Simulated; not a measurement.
# Simulated STM of Au(321), part 2 of 3

Wanted: filled- and empty-state images of Au(321).

Plane-wave DFT, PBE, built-in PAW (the session's first sound run).

So far. Step 2 (Relaxing the slab): The work function of the upper face is 5.07 eV.

### 3. Images and spectra

This step: plane-wave DFT, PBE, built-in PAW; Tersoff-Hamann images.

In the Tersoff-Hamann model the current follows the density of the states between the Fermi level and the bias, at the tip's place. That density is a faint tail, so the mesh is dense, empty bands are added and converged tightly, and narrow windows give the spectrum.

File input.yaml:

```yaml
crystal:
  lattice:
    - [4.99695908, 0.0, 0.0]
    - [-1.66565303, 6.23230295, 0.0]
    - [0.0, 0.0, 25.723406936]
  atoms:
    - { symbol: Au, position: [0.28571429, 0.35714286, 0.3304383444] }
    - { symbol: Au, position: [0.71428571, 0.14285714, 0.3516335513] }
    - { symbol: Au, position: [0.14285714, 0.92857143, 0.3728287583] }
    - { symbol: Au, position: [0.57142857, 0.71428571, 0.3940239652] }
    - { symbol: Au, position: [0.0, 0.5, 0.4152191722] }
    - { symbol: Au, position: [0.4313235376, 0.2855479633, 0.4394891757] }
    - { symbol: Au, position: [0.8560752477, 0.0658469356, 0.4625600978] }
    - { symbol: Au, position: [0.2842724698, 0.8470383175, 0.4845728494] }
    - { symbol: Au, position: [0.7121299431, 0.628563804, 0.5062934247] }
    - { symbol: Au, position: [0.1405995603, 0.416184737, 0.5284368131] }
    - { symbol: Au, position: [0.5678517533, 0.1994046772, 0.5505986129] }
    - { symbol: Au, position: [-0.006282433, -0.0224328527, 0.5707392925] }
    - { symbol: Au, position: [0.4324746049, 0.7573640848, 0.5975723804] }
    - { symbol: Au, position: [0.8590470012, 0.5513318054, 0.6230247901] }
    - { symbol: Au, position: [0.2897003609, 0.3465973809, 0.6417650185] }
    - { symbol: Au, position: [0.7150152127, 0.1253267968, 0.6598789978] }
    - { symbol: Au, position: [0.1461622738, 0.9252569309, 0.6752834677] }
kpoints:
  mp_grid: { grid: [12, 10, 1] }
hamiltonian:
  xc: pbe
scf:
  occupations: { method: fermi_dirac, width: 0.05 }
  convergence: { dr2_threshold: 1.0e-09 }
  n_extra_bands: 33
efield:
  axis: 3
  dipole_correction: true
  ramp_position: 0.97
  ramp_width: 0.06
output:
  band_densities:
    - { e_range: [-0.1, 0] }
    - { e_range: [-0.5, 0] }
    - { e_range: [-1.0, 0] }
    - { e_range: [0, 0.1] }
    - { e_range: [0, 0.5] }
    - { e_range: [0, 1.0] }
    - { e_range: [-2.0, -1.8] }
    - { e_range: [-1.8, -1.6] }
    - { e_range: [-1.6, -1.4] }
    - { e_range: [-1.4, -1.2] }
    - { e_range: [-1.2, -1.0] }
    - { e_range: [-1.0, -0.8] }
    - { e_range: [-0.8, -0.6] }
    - { e_range: [-0.6, -0.4] }
    - { e_range: [-0.4, -0.2] }
    - { e_range: [-0.2, 0.0] }
    - { e_range: [0.0, 0.2] }
    - { e_range: [0.2, 0.4] }
    - { e_range: [0.4, 0.6] }
    - { e_range: [0.6, 0.8] }
    - { e_range: [0.8, 1.0] }
    - { e_range: [1.0, 1.2] }
    - { e_range: [1.2, 1.4] }
    - { e_range: [1.4, 1.6] }
    - { e_range: [1.6, 1.8] }
    - { e_range: [1.8, 2.0] }
  band_residual_tolerance: 0.0001
  dos: { projected: true, e_range: [-5, 4] }
  write_potential: true
  write_density: true
  volumetric_format: npy
```

Started as:

```sh
dft run input.yaml --threads 4 --pin off --max-ram 12288MiB --backend cpu --events-out ev --progress --plain --runs-dir out
```

Numbers of over 12 decimals in the logs are rounded to 6 here.

Log:

```text
[...]
Crystal: 17 atoms, lattice volume = 801.093 Å³
Basis set: ecut = 420 eV, 15685 PW (Γ)
Bands: 195, of which v1, the nominal top of the filled ones, is band 162 counted from 1 (161 counted from 0)
Symmetry: 1 space group operations
[...]
k-points: 62 of 120 (time reversal used)
[...]
SCF iter   1: F=—  HF=-223535.193842 eV  |F-HF|=—  |Δ(HF+E_count)|=         —  Δρ=2.45e-3  dr2=7.34e-1  ethr=1.77e-3  p=-0.005 e·Å  D=-1.17e-3 V/Å  ΔV_dip=0.03 eV  dr2_dipole=7.35e-4  V_vac-E_F(+/−)=4.63/4.60 eV  ⟨swp⟩=6.8  Hψ=48247  notcnv=0  defer=949
[...]
SCF iter  10: F=-223535.175811 eV  HF=-223535.175811 eV  |F-HF|=6.69e-10  |Δ(HF+E_count)|=  2.33e-10  Δρ=1.93e-7  dr2=5.77e-10  ethr=1.00e-12  p=-0.008 e·Å  D=-1.81e-3 V/Å  ΔV_dip=0.05 eV  dr2_dipole=5.16e-12  V_vac-E_F(+/−)=5.07/5.03 eV  ⟨swp⟩=22.2  Hψ=59440  notcnv=0
SCF 1 converged in 10 iterations: F = -223535.175811 eV  dr2 = 5.77e-10
[...]
SCF converged after 10 iterations
Free energy (F): -223535.175811 eV
[...]
Internal energy: -223535.135722 eV  (E = F + TS)
E sigma→0 (E₀):  -223535.155767 eV
Entropy (-TS):   -0.040089 eV (-2.358 meV/atom)
Fermi energy:    4.151598 eV
Dipole field:    D = -0.001807 V/Å  (p = -0.008002 e·Å, saw-weighted, corrected)
Work function:   Φ+ = 5.0721 eV   Φ− = 5.0256 eV
[...]
--- Band table (eV; the first three rows and the last of 62) ---
  k-point 0: bands = [... 158 lower, 3.3484, 4.1859, 4.3403, 4.7464, 5.4204, 5.6585, 5.7460, 6.0196, ... 29 higher]
  k-point 1: bands = [... 158 lower, 3.6556, 4.0876, 4.6148, 4.8773, 5.1874, 5.6319, 5.9010, 6.2291, ... 29 higher]
  k-point 2: bands = [... 158 lower, 3.2785, 4.0987, 4.8229, 5.0891, 5.3879, 5.7463, 5.8661, 5.9706, ... 29 higher]
  k-point 61: bands = [... 158 lower, 2.8273, 3.1686, 3.3544, 3.4265, 3.4599, 4.1273, 4.6605, 5.1254, ... 29 higher]
--- Band densities, each state counted as filled ---
  window                                       electrons  max residual (eV)  cut levels
  e_range: [-0.1, 0]                            0.550000             2.8e-6           0
  e_range: [-0.5, 0]                            2.850000             2.8e-6           0
  e_range: [-1, 0]                              5.483333             2.8e-6           0
  e_range: [0, 0.1]                             0.416667             1.5e-5           0
  e_range: [0, 0.5]                             2.366667             1.6e-5           0
  e_range: [0, 1]                               5.433333             3.4e-5           0
  e_range: [-2, -1.8]                           9.483333             1.2e-6           0
  e_range: [-1.8, -1.6]                         6.450000             1.1e-6           0
  e_range: [-1.6, -1.4]                         2.833333             1.2e-6           0
  e_range: [-1.4, -1.2]                         1.100000             1.1e-6           0
  e_range: [-1.2, -1]                           0.950000             1.1e-6           0
  e_range: [-1, -0.8]                           1.250000             1.1e-6           0
  e_range: [-0.8, -0.6]                         1.050000             1.1e-6           0
  e_range: [-0.6, -0.4]                         0.916667             1.1e-6           0
  e_range: [-0.4, -0.2]                         1.166667             1.0e-6           0
  e_range: [-0.2, 0]                            1.100000             2.8e-6           0
  e_range: [0, 0.2]                             0.800000             1.5e-5           0
  e_range: [0.2, 0.4]                           1.116667             1.6e-5           0
  e_range: [0.4, 0.6]                           1.033333             3.1e-5           0
  e_range: [0.6, 0.8]                           1.183333             3.4e-5           0
  e_range: [0.8, 1]                             1.300000             3.2e-5           0
  e_range: [1, 1.2]                             1.066667             3.2e-5           0
  e_range: [1.2, 1.4]                           1.133333             3.2e-5           0
  e_range: [1.4, 1.6]                           1.233333             3.3e-5           0
  e_range: [1.6, 1.8]                           0.916667             3.1e-5           0
  e_range: [1.8, 2]                             1.016667             2.3e-5           0
```

The job ended after 13 min (4 threads of Arm Neoverse V1, shared host; peak memory 9.8 GiB; 50 min of CPU time).

Reading the cycles: dr2 is the Hartree energy of the density residual (eV), the measure of convergence; HF is the Harris–Foulkes estimate of the energy, which meets the free energy F at convergence.

This step gave:

| Property | Result |
| --- | --- |
| energy at zero smearing | -223535.1558 eV |
| work function, upper face | 5.072 eV |
| work function, lower face | 5.026 eV |
| dipole along the normal | -0.008002 e·Å |
| decay constant at -0.1 V | 1.285 Å⁻¹ |
| decay constant at -0.5 V | 1.263 Å⁻¹ |
| decay constant at -1 V | 1.269 Å⁻¹ |
| decay constant at +0.1 V | 1.235 Å⁻¹ |
| decay constant at +0.5 V | 1.214 Å⁻¹ |
| decay constant at +1 V | 1.115 Å⁻¹ |
| step between the vacuum levels | 0.04649 eV |

Tip height over the top atom over a1 and a2. Constant current at the density 5.803e-07 e/Å^3, sample bias +0.1 V.

Ten even steps from '0' (3.67 Å) to '9' (4.24 Å):
```
999999987766666788
999999887665566778
999999876655556678
899988765544445678
888887654333344567
777766543222234566
666655432111123455
555443221000112344
343332110000011233
232221100000001122
222211100000001112
222111111111111112
222222221111122222
333332222222223333
333333333333333333
444444444444444444
555555555555555555
666666666666666666
777777777666666666
788888877776666677
888999887776667777
899999988776667778
999999988766666778
```
Columns: a1 from 0 to 0.944; rows upwards: a2 from 0 to 0.978.

Tip height over the top atom over a1 and a2. Constant current at the density 4.359e-07 e/Å^3, sample bias -0.1 V.

Ten even steps from '0' (3.35 Å) to '9' (4.37 Å):
```
999999988765556678
999999987655556678
999999877654455678
899988776543345678
888887765432345677
777776653221234567
677665432101234566
666554321000123455
554433210000123344
433322100000122333
332221110011122233
222222111122222222
222222223333222222
333333444433333332
334445555544443333
445556666555544444
556667776665554444
667777777766555555
778888888776655556
788899988776655667
889999988776655667
899999998776556678
999999988766556678
```
Columns: a1 from 0 to 0.944; rows upwards: a2 from 0 to 0.978.

Tip height over the top atom over a1 and a2. Constant current at the density 1.413e-04 e/Å^3, sample bias -0.5 V.

Values in Å, 12 rows by 16 columns, each cell a mean:
```
2.83 2.88 2.90 2.90 2.88 2.82 2.75 2.66 2.56 2.50 2.46 2.47 2.50 2.57 2.66 2.75
2.80 2.85 2.86 2.85 2.80 2.73 2.63 2.52 2.39 2.30 2.27 2.30 2.39 2.51 2.62 2.72
2.69 2.73 2.73 2.70 2.64 2.54 2.42 2.27 2.11 2.02 2.02 2.11 2.25 2.39 2.52 2.62
2.50 2.52 2.50 2.46 2.38 2.27 2.13 1.98 1.83 1.77 1.81 1.94 2.09 2.23 2.35 2.44
2.26 2.26 2.24 2.19 2.12 2.03 1.94 1.84 1.76 1.74 1.78 1.86 1.97 2.07 2.16 2.22
2.10 2.09 2.08 2.06 2.04 2.01 1.97 1.93 1.90 1.88 1.89 1.92 1.97 2.02 2.06 2.08
2.12 2.12 2.12 2.13 2.13 2.13 2.11 2.09 2.07 2.06 2.06 2.08 2.10 2.12 2.12 2.12
2.26 2.25 2.26 2.27 2.27 2.27 2.26 2.25 2.24 2.25 2.26 2.28 2.29 2.30 2.29 2.27
2.42 2.41 2.42 2.43 2.44 2.44 2.43 2.42 2.41 2.42 2.44 2.46 2.46 2.46 2.45 2.43
2.56 2.58 2.60 2.62 2.62 2.61 2.59 2.57 2.55 2.55 2.56 2.56 2.57 2.56 2.55 2.55
2.69 2.74 2.77 2.78 2.78 2.75 2.72 2.67 2.63 2.61 2.60 2.60 2.60 2.60 2.61 2.65
2.79 2.85 2.88 2.88 2.87 2.83 2.77 2.70 2.63 2.58 2.56 2.55 2.56 2.60 2.65 2.72
```
Columns: a1 from 0 to 0.944; rows upwards: a2 from 0 to 0.978.

Tip height over the top atom over a1 and a2. Constant current at the density 2.763e-04 e/Å^3, sample bias -1 V.

Values in Å, 12 rows by 16 columns, each cell a mean:
```
2.83 2.88 2.90 2.90 2.88 2.82 2.75 2.67 2.59 2.53 2.51 2.51 2.54 2.60 2.68 2.76
2.81 2.86 2.87 2.86 2.81 2.75 2.66 2.55 2.44 2.37 2.34 2.37 2.45 2.54 2.65 2.74
2.71 2.74 2.74 2.72 2.66 2.57 2.46 2.33 2.19 2.11 2.11 2.19 2.30 2.43 2.55 2.64
2.52 2.54 2.52 2.48 2.41 2.31 2.18 2.04 1.91 1.86 1.89 2.00 2.13 2.26 2.38 2.46
2.27 2.27 2.25 2.20 2.14 2.05 1.96 1.86 1.79 1.76 1.80 1.88 1.98 2.08 2.17 2.23
2.08 2.08 2.07 2.05 2.02 1.98 1.94 1.90 1.86 1.84 1.85 1.88 1.94 1.99 2.03 2.06
2.08 2.08 2.08 2.08 2.08 2.07 2.05 2.03 2.00 1.99 2.00 2.02 2.04 2.07 2.08 2.08
2.22 2.21 2.21 2.21 2.21 2.21 2.19 2.18 2.17 2.18 2.20 2.23 2.25 2.25 2.25 2.24
2.38 2.38 2.38 2.38 2.38 2.38 2.36 2.35 2.36 2.37 2.40 2.42 2.43 2.43 2.42 2.40
2.54 2.56 2.57 2.58 2.58 2.57 2.55 2.53 2.52 2.53 2.54 2.55 2.56 2.55 2.54 2.54
2.69 2.72 2.75 2.76 2.76 2.73 2.69 2.65 2.62 2.60 2.60 2.60 2.61 2.61 2.62 2.65
2.79 2.84 2.87 2.87 2.86 2.82 2.76 2.70 2.64 2.60 2.58 2.58 2.59 2.62 2.67 2.73
```
Columns: a1 from 0 to 0.944; rows upwards: a2 from 0 to 0.978.

Density over a1 and a2. Constant height 4 Å over the top atom, sample bias +1 V.

Values in units of 1e-5 e/Å³, 12 rows by 16 columns, each cell a mean:
```
3.5 3.7 3.8 3.8 3.7 3.4 3.1 2.8 2.5 2.4 2.3 2.3 2.4 2.6 2.9 3.2
3.3 3.5 3.6 3.5 3.3 3.0 2.7 2.4 2.1 2.0 2.0 2.0 2.2 2.4 2.7 3.0
2.7 2.8 2.8 2.7 2.5 2.3 2.0 1.8 1.6 1.5 1.5 1.6 1.8 2.0 2.3 2.5
2.0 2.0 2.0 1.9 1.8 1.6 1.4 1.3 1.2 1.1 1.2 1.2 1.4 1.5 1.7 1.9
1.4 1.4 1.4 1.3 1.2 1.1 1.0 0.9 0.9 0.9 0.9 0.9 1.0 1.1 1.2 1.3
1.0 1.0 1.0 1.0 0.9 0.9 0.8 0.8 0.8 0.8 0.8 0.8 0.9 0.9 1.0 1.0
1.0 1.0 1.0 0.9 0.9 0.9 0.9 0.8 0.8 0.8 0.8 0.9 0.9 0.9 0.9 1.0
1.2 1.2 1.2 1.2 1.2 1.2 1.1 1.1 1.1 1.1 1.1 1.1 1.1 1.1 1.1 1.1
1.6 1.6 1.6 1.7 1.7 1.6 1.6 1.6 1.5 1.5 1.5 1.5 1.5 1.5 1.5 1.5
2.2 2.2 2.3 2.3 2.3 2.3 2.2 2.1 2.0 1.9 1.9 1.9 1.9 1.9 2.0 2.1
2.8 3.0 3.1 3.1 3.1 3.0 2.8 2.6 2.4 2.3 2.2 2.2 2.2 2.3 2.5 2.6
3.3 3.5 3.7 3.7 3.6 3.4 3.1 2.9 2.6 2.5 2.4 2.4 2.4 2.6 2.8 3.0
```
Columns: a1 from 0 to 0.944; rows upwards: a2 from 0 to 0.978.

The local density of states 4 A over the top atom by energy, zero at the Fermi level; values in e/(Å³ eV):

| energy (eV) | mean over the cell | over Au (atom 17) |
| --- | --- | --- |
| -1.90 | 3.5e-6 | 1.0e-5 |
| -1.70 | 2.8e-6 | 8.3e-6 |
| -1.50 | 2.0e-6 | 5.4e-6 |
| -1.30 | 1.8e-6 | 4.1e-6 |
| -1.10 | 6.1e-6 | 1.3e-5 |
| -0.90 | 6.7e-6 | 1.5e-5 |
| -0.70 | 5.6e-6 | 1.2e-5 |
| -0.50 | 7.3e-6 | 1.5e-5 |
| -0.30 | 7.2e-6 | 1.3e-5 |
| -0.10 | 6.5e-6 | 1.5e-5 |
| -0.05 | 4.4e-6 | 1.2e-5 |
| 0.05 | 5.8e-6 | 1.1e-5 |
| 0.10 | 5.0e-6 | 9.0e-6 |
| 0.30 | 8.5e-6 | 1.8e-5 |
| 0.50 | 1.1e-5 | 2.1e-5 |
| 0.70 | 2.4e-5 | 4.7e-5 |
| 0.90 | 4.5e-5 | 9.8e-5 |
| 1.10 | 3.4e-5 | 7.4e-5 |
| 1.30 | 3.4e-5 | 7.0e-5 |
| 1.50 | 2.8e-5 | 5.7e-5 |
| 1.70 | 3.2e-5 | 6.0e-5 |
| 1.90 | 2.2e-5 | 5.5e-5 |

States from -1 to 0 eV. The planar mean of the window's density by height over the top atom:

| height over the top atom (Å) | planar mean of the window's density (e/Å³) |
| --- | --- |
| 1.50 | 0.00271 |
| 1.75 | 0.00158 |
| 2.00 | 9.0e-4 |
| 2.25 | 5.0e-4 |
| 2.50 | 2.8e-4 |
| 2.75 | 1.5e-4 |
| 3.00 | 8.2e-5 |
| 3.25 | 4.4e-5 |
| 3.50 | 2.4e-5 |
| 3.75 | 1.3e-5 |
| 4.00 | 6.7e-6 |
| 4.25 | 3.5e-6 |
| 4.50 | 1.9e-6 |
| 4.75 | 9.8e-7 |
| 5.00 | 5.2e-7 |
| 5.25 | 2.7e-7 |
| 5.50 | 1.4e-7 |
| 5.75 | 7.5e-8 |
| 6.00 | 4.0e-8 |
| 6.25 | 2.1e-8 |
| 6.50 | 1.1e-8 |
| 6.75 | 5.7e-9 |

Projected DOS per atom over height of the atomic layer and energy from the Fermi level. Layers: Au Au Au Au Au Au Au Au Au Au Au Au Au Au Au Au2 from below.

Values in states/eV, 22 rows by 16 columns, each cell a mean:
```
0.08 0.14 0.16 0.18 0.15 0.14 0.15 0.16 0.13 0.15 0.15 0.14 0.15 0.19 0.17 0.14
0.12 0.14 0.14 0.14 0.16 0.16 0.18 0.19 0.18 0.21 0.18 0.16 0.17 0.15 0.15 0.15
0.16 0.17 0.18 0.19 0.21 0.16 0.18 0.18 0.23 0.18 0.18 0.16 0.21 0.19 0.17 0.17
0.23 0.16 0.16 0.18 0.17 0.15 0.18 0.15 0.21 0.16 0.18 0.15 0.18 0.16 0.17 0.19
0.23 0.21 0.21 0.21 0.20 0.23 0.21 0.21 0.19 0.20 0.21 0.22 0.21 0.19 0.20 0.20
0.21 0.23 0.20 0.19 0.19 0.18 0.20 0.22 0.19 0.21 0.20 0.19 0.18 0.19 0.17 0.19
0.26 0.22 0.23 0.21 0.22 0.24 0.23 0.23 0.21 0.23 0.23 0.24 0.20 0.21 0.22 0.23
0.36 0.25 0.25 0.23 0.26 0.24 0.22 0.24 0.23 0.24 0.21 0.26 0.24 0.22 0.24 0.29
0.31 0.28 0.26 0.24 0.24 0.27 0.24 0.23 0.24 0.23 0.24 0.25 0.24 0.24 0.24 0.27
0.27 0.26 0.28 0.23 0.23 0.24 0.24 0.20 0.20 0.21 0.24 0.23 0.24 0.23 0.27 0.25
0.33 0.32 0.28 0.21 0.23 0.27 0.24 0.23 0.22 0.24 0.25 0.27 0.23 0.23 0.26 0.31
0.41 0.33 0.30 0.25 0.27 0.29 0.26 0.24 0.25 0.24 0.28 0.30 0.25 0.26 0.30 0.36
0.45 0.36 0.30 0.30 0.27 0.30 0.27 0.24 0.25 0.24 0.27 0.31 0.27 0.33 0.34 0.43
1.36 1.27 1.20 1.06 1.05 0.89 0.90 0.77 0.82 0.77 0.89 0.95 1.11 1.12 1.25 1.39
4.23 3.24 2.48 2.51 2.52 2.70 2.28 2.44 2.26 2.44 2.37 2.53 2.29 2.48 2.41 3.42
3.65 3.32 2.95 2.53 1.99 1.82 2.02 2.21 2.19 2.20 2.14 1.85 2.02 2.62 3.07 3.18
3.11 2.52 2.85 2.13 1.87 1.88 2.06 1.99 2.00 2.13 2.06 2.01 1.91 2.27 2.90 2.51
3.00 2.50 2.43 2.19 2.30 1.89 2.00 1.72 1.80 1.74 1.99 1.85 2.33 2.30 2.56 2.41
3.11 2.48 2.47 2.39 2.06 1.96 1.93 2.03 2.00 1.98 2.01 1.79 2.19 2.24 2.25 2.50
2.45 2.74 2.56 2.58 2.31 2.19 2.33 2.51 2.61 2.37 2.23 2.19 2.17 2.51 2.15 2.53
1.67 2.29 2.27 2.63 2.30 2.17 2.36 2.35 2.31 2.39 2.49 2.19 2.11 2.54 2.19 2.21
1.11 1.81 1.86 2.22 2.55 2.19 2.19 2.16 2.00 2.29 2.29 2.26 2.53 2.23 1.88 1.95
```
Columns: height of the atomic layer (Å) from 8.5 to 17.2 (not evenly spaced); rows upwards: energy from the Fermi level (eV) from -4.97 to 3.92.

Band density in the cb plane at fractional x = 0.141, with atoms of Au within 0.2 Å of it.

Ten steps, logarithmic in the rise over the least value, from '0' (0.00 × 1e-2 Å⁻³) to '9' (1.08 × 1e-2 Å⁻³), each cell a mean:
```
00112455899734455554556775335798775421000000
00012457898644456765555664346898665321000000
00012356787554457875544444335776554310000000
00011345566554456775544444444566543210000000
00001234555555456665444455554444432100000000
00011223455555555555554455555443321000000000
00112233455676544555555555665443211000000000
01123444456887544556765555665543210000000000
01235565446787544457876555566543210000000000
12346776545676544558986555567654210000000000
12456777544555555568975444578764321000000000
12456687543445555556765444578854321000000000
12456666433345555545555443468754322100000000
12345554433345555544455543455554432110000000
11234554444344555544556654334455553210000000
01233444565434555544567775434567764310000000
00123445787534555544567875434677875321000000
```
Columns run along c (16.0 Å, from fractional 0.25 to 0.87 of the cell), rows up along b (6.5 Å). Atoms in or near the plane, at fractional coordinates: Au at (0.37, 0.93), Au at (0.53, 0.42), Au at (0.68, 0.93).

Band density in the cb plane at fractional x = 0.141, with atoms of Au within 0.2 Å of it.

Values in units of 1e-2 Å⁻³, 9 rows by 16 columns, each cell a mean:
```
0.0 0.2 1.1 3.9 0.7 0.5 0.8 0.5 1.2 0.4 2.1 3.5 1.0 0.1 0.0 0.0
0.0 0.2 1.1 1.9 0.6 0.7 1.6 0.5 0.4 0.4 1.0 1.7 0.6 0.1 0.0 0.0
0.0 0.1 0.4 0.7 0.6 0.6 0.9 0.4 0.4 0.5 0.6 0.6 0.2 0.0 0.0 0.0
0.0 0.2 0.4 0.6 1.4 0.6 0.5 0.7 0.5 0.6 0.6 0.3 0.1 0.0 0.0 0.0
0.1 0.6 0.9 0.7 1.8 0.5 0.7 2.6 0.9 0.6 0.8 0.4 0.1 0.0 0.0 0.0
0.2 1.1 1.4 0.4 0.7 0.5 1.1 3.2 0.7 0.7 1.6 0.6 0.1 0.0 0.0 0.0
0.2 1.0 1.2 0.3 0.4 0.5 0.5 0.9 0.5 0.5 1.5 0.6 0.2 0.0 0.0 0.0
0.1 0.5 0.6 0.4 0.3 0.5 0.4 0.5 0.7 0.3 0.5 0.7 0.3 0.0 0.0 0.0
0.0 0.3 0.7 1.7 0.4 0.5 0.4 0.6 1.7 0.6 0.7 1.7 0.7 0.1 0.0 0.0
```
Columns run along c (16.0 Å, from fractional 0.25 to 0.87 of the cell), rows up along b (6.5 Å). Atoms in or near the plane, at fractional coordinates: Au at (0.37, 0.93), Au at (0.53, 0.42), Au at (0.68, 0.93).

Band density in the cb plane at fractional x = 0.141, with atoms of Au within 0.2 Å of it.

Values in units of 1e-2 Å⁻³, 9 rows by 16 columns, each cell a mean:
```
0.0 0.4 2.2 7.7 1.4 1.0 1.6 1.0 2.4 0.9 4.8 7.6 2.2 0.2 0.0 0.0
0.0 0.3 2.0 4.1 1.2 1.4 3.3 0.8 0.8 0.6 2.2 3.9 1.4 0.1 0.0 0.0
0.0 0.2 0.8 1.2 1.0 1.0 1.7 0.7 0.6 0.9 1.0 1.3 0.5 0.1 0.0 0.0
0.1 0.4 0.7 1.0 2.6 1.1 0.9 1.3 0.8 1.0 1.0 0.6 0.2 0.0 0.0 0.0
0.2 1.3 1.7 1.2 3.5 1.0 1.4 5.3 1.6 1.0 1.4 0.7 0.1 0.0 0.0 0.0
0.4 2.2 2.8 0.8 1.2 0.8 2.1 6.4 1.4 1.3 3.3 1.1 0.2 0.0 0.0 0.0
0.4 1.9 2.3 0.6 0.6 0.8 0.9 1.7 0.8 0.9 3.0 1.0 0.3 0.0 0.0 0.0
0.2 0.9 1.0 0.6 0.5 0.9 0.6 0.8 1.2 0.6 0.9 1.2 0.5 0.1 0.0 0.0
0.1 0.4 1.3 3.7 0.8 0.8 0.7 1.2 3.3 1.0 1.7 3.5 1.4 0.1 0.0 0.0
```
Columns run along c (16.0 Å, from fractional 0.25 to 0.87 of the cell), rows up along b (6.5 Å). Atoms in or near the plane, at fractional coordinates: Au at (0.37, 0.93), Au at (0.53, 0.42), Au at (0.68, 0.93).

By hand: a state at energy E under a flat barrier decays with κ = 0.512 √(barrier in eV) Å⁻¹. For the window at +0.1 V the mean barrier is 5.07 − (+0.05) = 5.02 eV, so κ = 1.15 Å⁻¹ for states at the zone centre; the fit gives 1.24 Å⁻¹. It is larger, as for states with momentum along the surface, which decay faster.

Over the biases and setpoints the corrugation runs from 0.57 to 1.3 Å.

(Part 2 of 3 ends here.)

[Logs are printed without paths, hosts, clocks, repeated set-up lines and the standing remarks that a program may print on its own settings, such as how far it seeks lower states.]

[Hosts, paths, dates, database ids (printed as entryN), source tags and the programs' standing remarks are cut or masked in the printed files.]
